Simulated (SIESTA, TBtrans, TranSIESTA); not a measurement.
# Green-function transport: BN in line between two Ru chains (relaxed at zero bias, lead layers held)

Wanted: T(E) and the current-voltage curve of BN in line between two Ru chains (relaxed at zero bias, lead layers held). The current runs along the third cell vector; the first and last atoms are layers of the leads.

Main program and level: SIESTA 5.4.2, TranSIESTA 5.4.2 and TBtrans 5.4.2; PBE, numerical atomic orbitals (DZP), PseudoDojo norm-conserving files converted to PSML; Green functions with half-infinite leads, in the first sound run; inputs show where later runs differ.

## (1) Starting point

The cell holds 14 atoms: 12 Ru, 1 B and 1 N. Cell: a = 9.000 Å, b = 9.000 Å, c = 29.625 Å, α = 90.0°, β = 90.0°, γ = 90.0°. Regions: left electrode layer, 4 atoms (4 Ru); scattering region, 6 atoms (4 Ru, 1 B and 1 N); right electrode layer, 4 atoms (4 Ru). Vacuum lies along a and b. The structure's axis is c.

Structure file:

```cif
data_structure
_symmetry_space_group_name_H-M 'P 1'
_symmetry_Int_Tables_number 1
_cell_length_a 9.0000
_cell_length_b 9.0000
_cell_length_c 29.6250
_cell_angle_alpha 90.000
_cell_angle_beta 90.000
_cell_angle_gamma 90.000
_cell_volume 2399.63
loop_
_atom_site_label
_atom_site_type_symbol
_atom_site_fract_x
_atom_site_fract_y
_atom_site_fract_z
_atom_site_occupancy
Ru1 Ru 0.50000 0.50000 0.03797 1
Ru2 Ru 0.50000 0.50000 0.11392 1
Ru3 Ru 0.50000 0.50000 0.18987 1
Ru4 Ru 0.50000 0.50000 0.26582 1
Ru5 Ru 0.50000 0.50000 0.34177 1
Ru6 Ru 0.50000 0.50000 0.41772 1
B7 B 0.50000 0.50000 0.48137 1
N8 N 0.50000 0.50000 0.52458 1
Ru9 Ru 0.50000 0.50000 0.58228 1
Ru10 Ru 0.50000 0.50000 0.65823 1
Ru11 Ru 0.50000 0.50000 0.73418 1
Ru12 Ru 0.50000 0.50000 0.81013 1
Ru13 Ru 0.50000 0.50000 0.88608 1
Ru14 Ru 0.50000 0.50000 0.96203 1
```

## (2) Relaxation with the leads held

Contact distances set the coupling to the leads, so they are relaxed before any transport step; the lead layers are held so that they stay copies of the electrode cell.

Input file RELAX.fdf:

```
SystemLabel RELAX
NumberOfAtoms 14
NumberOfSpecies 3
%block ChemicalSpeciesLabel
  1 44 Ru
  2 5 B
  3 7 N
%endblock ChemicalSpeciesLabel
LatticeConstant 1.0 Ang
%block LatticeVectors
  9.000000 0.000000 0.000000
  0.000000 9.000000 0.000000
  0.000000 0.000000 29.625000
%endblock LatticeVectors
AtomicCoordinatesFormat Ang
%block AtomicCoordinatesAndAtomicSpecies
  4.500000 4.500000 1.125000 1
  4.500000 4.500000 3.375000 1
  4.500000 4.500000 5.625000 1
  4.500000 4.500000 7.875000 1
  4.500000 4.500000 10.125000 1
  4.500000 4.500000 12.375000 1
  4.500000 4.500000 14.260600 2
  4.500000 4.500000 15.540600 3
  4.500000 4.500000 17.250000 1
  4.500000 4.500000 19.500000 1
  4.500000 4.500000 21.750000 1
  4.500000 4.500000 24.000000 1
  4.500000 4.500000 26.250000 1
  4.500000 4.500000 28.500000 1
%endblock AtomicCoordinatesAndAtomicSpecies
XC.Functional GGA
XC.Authors PBE
PAO.BasisSize DZP
PAO.EnergyShift 0.01 Ry
PAO.SplitNorm 0.15
Mesh.Cutoff 300 Ry
ElectronicTemperature 800 K
Spin non-polarized
MaxSCFIterations 100
SCF.MustConverge false
SCF.DM.Tolerance 0.0002
SCF.H.Tolerance 0.002 eV
SCF.Mixer.Method Pulay
SCF.Mixer.Weight 0.1
SCF.Mixer.History 10
WriteMullikenPop 1
%block kgrid.MonkhorstPack
  1 0 0 0.0
  0 1 0 0.0
  0 0 4 0.0
%endblock kgrid.MonkhorstPack
MD.TypeOfRun Broyden
MD.Steps 40
MD.MaxForceTol 0.05 eV/Ang
MD.MaxDispl 0.15 Ang
Geometry.Must.Converge false
WriteForces true
WriteMDXmol true
%block Geometry.Constraints
  atom [1 -- 4]
  atom [11 -- 14]
%endblock Geometry.Constraints
```

Command:

```sh
$ OMP_NUM_THREADS=1 mpirun -n 4 siesta RELAX.fdf > relax.out
```

The program printed:

```text
[set-up: chosen lines alone; mixer, timer, moment and ruler lines and repeats of a warning are left out throughout]
                           *  WELCOME TO SIESTA  *
reinit: Reading from file RELAX.fdf
reinit: System Label: RELAX
Semicore shell(s) with  8 electrons included in the valence for Ru
%block PAO.Basis                 # Define Basis set
# WARNING: This information might be incomplete!
Ru                    5                    # Species label, number of l-shells
 n=4   0   1                         # n, l, Nzeta
   2.727
   1.000
 n=5   0   2                         # n, l, Nzeta
   7.474      5.557
   1.000      1.000
 n=4   1   1                         # n, l, Nzeta
   3.094
   1.000
 n=5   1   1                         # n, l, Nzeta
   7.474
   1.000
 n=4   2   2                         # n, l, Nzeta
   5.027      3.370
   1.000      1.000
B                     2                    # Species label, number of l-shells
 n=2   0   2                         # n, l, Nzeta
   5.254      3.670
   1.000      1.000
 n=2   1   2 P   1                   # n, l, Nzeta, Polarization, NzetaPol
   6.393      4.475
   1.000      1.000
N                     2                    # Species label, number of l-shells
 n=2   0   2                         # n, l, Nzeta
   3.944      2.617
   1.000      1.000
 n=2   1   2 P   1                   # n, l, Nzeta, Polarization, NzetaPol
   4.781      3.167
   1.000      1.000
%endblock PAO.Basis
siesta: System type = chain
initatomlists: Number of atoms, orbitals, and projectors:     14   254   232
redata: Spin configuration                          = none
redata: Mesh Cutoff                                 =   300.0000 Ry
redata: Max. number of SCF Iter                     =      100
Total number of electrons:   200.000000
siesta: k-grid: Number of k-points = 3
  [ 1 -- 4 ]
  [ 11 -- 14 ]
                        Begin Broyden opt. move =      0
Attempting to read DM from file... Failed...
InitMesh: MESH = 96 x 96 x 320 = 2949120
InitMesh: Mesh cutoff (required, used) =   300.000   314.456 Ry
[...]
iscf     Eharris(eV)        E_KS(eV)     FreeEng(eV)     dDmax    Ef(eV) dHmax(eV)
   scf:    1   -32916.321635   -33180.489552   -33180.994934  1.294627 -1.909717 35.839512
   scf:    2   -30514.637184   -32435.796533   -32436.185118  2.129723 -2.989454133.771036
   scf:    3   -31786.918856   -33042.096284   -33042.681397  2.081833 -3.003359 64.406717
   scf:    4   -32869.270499   -33165.014626   -33165.523863  1.368404 -3.345075 49.782925
   scf:    5   -32908.531900   -33184.184354   -33184.672342  0.987484 -3.708822 45.041301
   scf:    6   -33162.442160   -33256.666418   -33257.321507  0.943730 -3.955960 27.235832
   scf:    7   -33226.230228   -33273.527348   -33274.314466  0.544909 -4.107378 27.273899
   scf:    8   -33272.961119   -33286.449080   -33287.199293  0.526642 -4.192946 13.657554
   scf:    9   -33271.875345   -33290.335600   -33291.081847  0.444610 -4.321395  8.429191
   scf:   10   -33290.694193   -33293.006259   -33293.786840  0.180317 -4.370877  6.051372
   scf:   11   -33290.213928   -33293.363673   -33294.171109  0.123101 -4.470563  6.108804
   scf:   12   -33289.983599   -33294.201678   -33294.994666  0.208497 -4.430880  4.696028
[... 181 or more further cycles, with the geometry moves between them ...]
   scf:    9   -33296.581371   -33296.580255   -33297.372907  0.002311 -4.380181  0.142366
   scf:   10   -33296.581182   -33296.581112   -33297.373808  0.002106 -4.380170  0.022499
   scf:   11   -33296.581383   -33296.581276   -33297.373834  0.000535 -4.380153  0.014492
   scf:   12   -33296.581209   -33296.581253   -33297.373843  0.000371 -4.380079  0.012420
   scf:   13   -33296.581243   -33296.581256   -33297.373838  0.000349 -4.380052  0.020160
   scf:   14   -33296.581397   -33296.581331   -33297.373855  0.000222 -4.380017  0.007738
   scf:   15   -33296.581354   -33296.581354   -33297.373848  0.000282 -4.380017  0.011125
   scf:   16   -33296.581339   -33296.581356   -33297.373857  0.000259 -4.380031  0.007262
   scf:   17   -33296.581266   -33296.581317   -33297.373853  0.000265 -4.380044  0.009817
   scf:   18   -33296.581371   -33296.581348   -33297.373859  0.000175 -4.380049  0.005176
   scf:   19   -33296.581338   -33296.581344   -33297.373859  0.000078 -4.380074  0.003671
   scf:   20   -33296.581365   -33296.581355   -33297.373860  0.000047 -4.380095  0.001750
SCF Convergence by DM+H criterion
max |DM_out - DM_in|         :     0.0000471630
max |H_out - H_in|      (eV) :     0.0017496197
SCF cycle converged after 20 iterations
[...]
siesta: E_KS(eV) =           -33296.5814
[...]
Max    0.040683    constrained
[...]
outcoor: Relaxed atomic coordinates (Ang):
[...]
siesta: Final energy (eV):
siesta:  Band Struct. =   -5892.066507
siesta:       Kinetic =   11008.710599
siesta:       Hartree =   26466.950758
siesta:         Edftu =       0.000000
siesta:       Eso     =       0.000000
siesta:    Ext. field =       0.000000
siesta:         Exch. =   -5323.041497
siesta:         Corr. =    -337.988000
siesta:     Bulk bias =       0.000000
siesta:   Exch.-corr. =   -5661.029497
siesta:  Ion-electron =  -65166.857555
siesta:       Ion-ion =      55.644340
siesta:       Ekinion =       0.000000
siesta: D3 dispersion =       0.000000
siesta:         Total =  -33296.581355
siesta:         Fermi =      -4.380095
siesta: Atomic forces (eV/Ang):
siesta:      1    0.000000    0.000000    0.405174
siesta:      2   -0.000000   -0.000000   -0.241823
siesta:      3    0.000000    0.000000   -0.529771
siesta:      4    0.000000   -0.000000   -0.479296
siesta:      5    0.000000   -0.000000   -0.031188
siesta:      6   -0.000000   -0.000000   -0.005136
siesta:      7   -0.000000    0.000000    0.005807
siesta:      8   -0.000000   -0.000000   -0.035499
siesta:      9    0.000000    0.000000   -0.005394
siesta:     10    0.000000   -0.000000    0.040683
siesta:     11    0.000000    0.000000    0.705878
siesta:     12   -0.000000   -0.000000    0.646219
siesta:     13    0.000000    0.000000   -0.353448
siesta:     14   -0.000000   -0.000000   -0.116910
siesta: ----------------------------------------
siesta:    Tot    0.000000    0.000000    0.005296
[...]
WARNING: BASIS_ENTHALPY and BASIS_HARRIS_ENTHALPY files are deprecated. They will be removed in future releases.
[...]
Mulliken Atomic Populations:
Atom #   charge [q] valence [e]  Species
     1     0.004009   15.995991  Ru
     2    -0.003257   16.003257  Ru
     3     0.012675   15.987325  Ru
     4    -0.012541   16.012541  Ru
     5    -0.089189   16.089189  Ru
     6     0.072049   15.927951  Ru
     7    -0.311858    3.311858  B
     8     0.110480    4.889520  N
     9     0.290246   15.709754  Ru
    10    -0.084612   16.084612  Ru
    11     0.003699   15.996301  Ru
    12     0.012068   15.987932  Ru
    13     0.004230   15.995770  Ru
    14    -0.007999   16.007999  Ru
--------------------
 Total    -0.000000
[...]
Job completed
Job completed
```

The job ended after 3.1 min (4 MPI ranks of Arm Neoverse V1, shared host; peak memory 1.2 GiB).

Relaxation path:

```tsv
step	energy less that of the first step (eV)
1	0.0000
2	-0.5028
3	-0.6059
4	-0.6602
5	-0.6869
6	-0.7010
```

The atoms that moved most (Å):

```tsv
atom	dx	dy	dz	length
Ru6	0.000	0.000	-0.169	0.169
Ru9	0.000	0.000	0.157	0.157
Ru5	0.000	0.000	-0.070	0.070
Ru10	0.000	0.000	0.026	0.026
B7	0.000	0.000	-0.019	0.019
N8	0.000	0.000	0.016	0.016
```

Final coordinates:

```xyz
14
Lattice="9.0000 0.0000 0.0000 0.0000 9.0000 0.0000 0.0000 0.0000 29.6250" Properties=species:S:1:pos:R:3
Ru    4.5000    4.5000    1.1250
Ru    4.5000    4.5000    3.3750
Ru    4.5000    4.5000    5.6250
Ru    4.5000    4.5000    7.8750
Ru    4.5000    4.5000   10.0550
Ru    4.5000    4.5000   12.2055
B     4.5000    4.5000   14.2416
N     4.5000    4.5000   15.5569
Ru    4.5000    4.5000   17.4074
Ru    4.5000    4.5000   19.5259
Ru    4.5000    4.5000   21.7500
Ru    4.5000    4.5000   24.0000
Ru    4.5000    4.5000   26.2500
Ru    4.5000    4.5000   28.5000
```

Numbers from this step:

```
free energy                            : -33297.3739 eV
Fermi energy                           : -4.380 eV
orbitals                               : 254
largest force component on a free atom : 0.04068 eV/Å
geometry steps                         : 7
```

The path lists 6 of the run's 7 geometries; the energy of the last one is missing from the table. From the first geometry to the last the energy changes by -0.702 eV.

## (3) Bulk run of the lead

This step: PBE, numerical atomic orbitals (DZP), PseudoDojo norm-conserving files converted to PSML; periodic bulk run (SIESTA 5.4.2).

System of this step: principal layer of the lead. The cell holds 4 atoms: 4 Ru. Cell: a = 9.000 Å, b = 9.000 Å, c = 9.000 Å, α = 90.0°, β = 90.0°, γ = 90.0°. Vacuum lies along a and b. The structure's axis is c.

First the electrode alone: a periodic run of one principal layer, saved for the self-energies. Its Fermi level is the reference for all that follows.

Input file ELEC.fdf:

```
SystemLabel ELEC
NumberOfAtoms 4
NumberOfSpecies 3
%block ChemicalSpeciesLabel
  1 44 Ru
  2 5 B
  3 7 N
%endblock ChemicalSpeciesLabel
LatticeConstant 1.0 Ang
%block LatticeVectors
  9.000000 0.000000 0.000000
  0.000000 9.000000 0.000000
  0.000000 0.000000 9.000000
%endblock LatticeVectors
AtomicCoordinatesFormat Ang
%block AtomicCoordinatesAndAtomicSpecies
  4.500000 4.500000 1.125000 1
  4.500000 4.500000 3.375000 1
  4.500000 4.500000 5.625000 1
  4.500000 4.500000 7.875000 1
%endblock AtomicCoordinatesAndAtomicSpecies
XC.Functional GGA
XC.Authors PBE
PAO.BasisSize DZP
PAO.EnergyShift 0.01 Ry
PAO.SplitNorm 0.15
Mesh.Cutoff 300 Ry
ElectronicTemperature 300 K
Spin non-polarized
MaxSCFIterations 200
SCF.MustConverge true
SCF.DM.Tolerance 0.0001
SCF.H.Tolerance 0.001 eV
SCF.Mixer.Method Pulay
SCF.Mixer.Weight 0.1
SCF.Mixer.History 10
WriteMullikenPop 1
%block kgrid.MonkhorstPack
  1 0 0 0.0
  0 1 0 0.0
  0 0 34 0.0
%endblock kgrid.MonkhorstPack
Diag.ParallelOverK true
TS.HS.Save true
TS.DE.Save true
```

Command:

```sh
$ OMP_NUM_THREADS=1 mpirun -n 4 siesta ELEC.fdf > main.lead.out
```

The program printed:

```text
[set-up: chosen lines alone; mixer, timer, moment and ruler lines and repeats of a warning are left out throughout]
                           *  WELCOME TO SIESTA  *
reinit: Reading from file ELEC.fdf
reinit: System Label: ELEC
Semicore shell(s) with  8 electrons included in the valence for Ru
%block PAO.Basis                 # Define Basis set
# WARNING: This information might be incomplete!
Ru                    5                    # Species label, number of l-shells
 n=4   0   1                         # n, l, Nzeta
   2.727
   1.000
 n=5   0   2                         # n, l, Nzeta
   7.474      5.557
   1.000      1.000
 n=4   1   1                         # n, l, Nzeta
   3.094
   1.000
 n=5   1   1                         # n, l, Nzeta
   7.474
   1.000
 n=4   2   2                         # n, l, Nzeta
   5.027      3.370
   1.000      1.000
B                     2                    # Species label, number of l-shells
 n=2   0   2                         # n, l, Nzeta
   5.254      3.670
   1.000      1.000
 n=2   1   2 P   1                   # n, l, Nzeta, Polarization, NzetaPol
   6.393      4.475
   1.000      1.000
N                     2                    # Species label, number of l-shells
 n=2   0   2                         # n, l, Nzeta
   3.944      2.617
   1.000      1.000
 n=2   1   2 P   1                   # n, l, Nzeta, Polarization, NzetaPol
   4.781      3.167
   1.000      1.000
%endblock PAO.Basis
siesta: System type = chain
initatomlists: Number of atoms, orbitals, and projectors:      4    76    72
redata: Spin configuration                          = none
redata: Mesh Cutoff                                 =   300.0000 Ry
redata: Max. number of SCF Iter                     =      200
Total number of electrons:    64.000000
siesta: k-grid: Number of k-points = 18
Attempting to read DM from file... Failed...
InitMesh: MESH = 96 x 96 x 96 = 884736
InitMesh: Mesh cutoff (required, used) =   300.000   314.456 Ry
[...]
iscf     Eharris(eV)        E_KS(eV)     FreeEng(eV)     dDmax    Ef(eV) dHmax(eV)
   scf:    1   -10926.791677   -10964.323758   -10964.347230  0.824024 -1.800235 14.435499
   scf:    2   -10979.987140   -10972.796695   -10972.821626  0.293162 -2.655763  9.380757
   scf:    3   -10981.497717   -10978.809768   -10978.841510  0.420419 -4.272192  1.156219
   scf:    4   -10978.063614   -10978.644655   -10978.677729  0.109943 -4.778802  2.000425
   scf:    5   -10979.056536   -10978.898060   -10978.929844  0.066652 -4.436627  0.622082
   scf:    6   -10978.861799   -10978.880835   -10978.912566  0.008289 -4.477379  0.800956
   scf:    7   -10978.937322   -10978.924009   -10978.954850  0.043133 -4.255974  0.017795
   scf:    8   -10978.923955   -10978.923988   -10978.954800  0.000758 -4.252329  0.033660
   scf:    9   -10978.921925   -10978.923151   -10978.953831  0.004357 -4.231385  0.126140
   scf:   10   -10978.924290   -10978.924032   -10978.954869  0.005457 -4.260236  0.006951
   scf:   11   -10978.924031   -10978.924031   -10978.954872  0.000145 -4.260876  0.003989
mix: Pulay -- inversion failed, > SVD [rank/size] 5 / 9
   scf:   12   -10978.924025   -10978.924029   -10978.954873  0.000182 -4.261754  0.000181
   scf:   13   -10978.924028   -10978.924028   -10978.954873  0.000011 -4.261786  0.000039
SCF Convergence by DM+H criterion
max |DM_out - DM_in|         :     0.0000106505
max |H_out - H_in|      (eV) :     0.0000386702
SCF cycle converged after 13 iterations
[...]
siesta: E_KS(eV) =           -10978.9240
[...]
Max    0.000000    constrained
[...]
siesta: Final energy (eV):
siesta:  Band Struct. =   -1922.796594
siesta:       Kinetic =    3588.901171
siesta:       Hartree =    8585.788560
siesta:         Edftu =       0.000000
siesta:       Eso     =       0.000000
siesta:    Ext. field =       0.000000
siesta:         Exch. =   -1739.148021
siesta:         Corr. =    -109.616848
siesta:     Bulk bias =       0.000000
siesta:   Exch.-corr. =   -1848.764870
siesta:  Ion-electron =  -21170.367061
siesta:       Ion-ion =    -134.481828
siesta:       Ekinion =       0.000000
siesta: D3 dispersion =       0.000000
siesta:         Total =  -10978.924028
siesta:         Fermi =      -4.261786
[...]
WARNING: BASIS_ENTHALPY and BASIS_HARRIS_ENTHALPY files are deprecated. They will be removed in future releases.
[...]
Mulliken Atomic Populations:
Atom #   charge [q] valence [e]  Species
     1     0.000000   16.000000  Ru
     2     0.000000   16.000000  Ru
     3    -0.000000   16.000000  Ru
     4    -0.000000   16.000000  Ru
--------------------
 Total     0.000000
[...]
Job completed
Job completed
```

It took 5.4 s on 4 MPI ranks; peak memory 0.81 GiB.

This step gave:

| Property | Result |
| --- | --- |
| free energy | -10978.9549 eV |
| Fermi energy | -4.262 eV |
| orbitals | 76 |
| largest coupling past the next principal layer | 0 eV |

SIESTA lists orbital radii in bohr. The longest on the lead's atoms, 7.47 bohr, is 3.96 Å, so two such orbitals overlap up to 7.91 Å; the nearest atoms of layers two apart are 11.25 Å apart. The projectors of the pseudopotentials let the Hamiltonian reach a little farther than the overlap.

A principal layer may touch only the next one. The stored Hamiltonian has no element past the next layer.

(Continued in part 2 of 6.)

[Logs are printed without paths, hosts, clocks, repeated set-up lines and the standing remarks that a program may print on its own settings, such as how far it seeks lower states.]

[Hosts, paths, dates, database ids (printed as entryN), source tags and the programs' standing remarks are cut or masked in the printed files.]

[The hand estimate by Mott's formula is printed only where it lies within 25 % of the full integral.]
